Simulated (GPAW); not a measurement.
Records of electronic-structure calculations.

**STM contrast on CrSi2P4 monolayer**

The cell holds 7 atoms: 4 P, 2 Si and 1 Cr. Cell: a = 3.414 Å, b = 3.414 Å, c = 23.302 Å, α = 90.0°, β = 90.0°, γ = 120.0°. Vacuum lies along c.

```
method                              : GPAW, PAW setups; slab in vacuum (and 1 further level or step)
program                             : GPAW 26.7.0
settings of one run                 : mode pw, cutoff 400 eV, PBE, k mesh (9, 9), fermi-dirac smearing, smearing width 0.05 eV, nbands 200, dipole on, probe 4.8 Å, height 4 Å, vac 7 Å, STM (-1.5, 2) V
cost                                : 3 runs, 25 min in all on 1 thread of AMD EPYC 7R43, shared host (the runs of this entry)
notes                               : This run has no spin polarisation, although Cr can carry a moment. The runs had no spin polarisation, so a magnetic state, which thin layers of d-metal atoms can have, wasn’t tested. The layer’s cell and atoms come from the relaxation; spin-orbit coupling and temperature are left out.
work function, upper and lower face : 5.205 and 5.198 eV
dipole along the normal             : -2.9e-4 e Å
corrugation at -1.5 V               : 0.162 Å
corrugation at 2 V                  : 0.0910 Å
```

The corrugation at constant current is largest at -1.5 V, where the tip height varies by 0.16 Å over the cell. Negative sample bias images filled states, positive bias empty ones. The images are of Tersoff-Hamann type: an s-wave tip, no tip-sample forces, heights closer than in a microscope.

[Logs are printed without paths, hosts, clocks, repeated set-up lines and the standing remarks that a program may print on its own settings, such as how far it seeks lower states.]

[Hosts, paths, dates, database ids (printed as entryN), source tags and the programs' standing remarks are cut or masked in the printed files.]
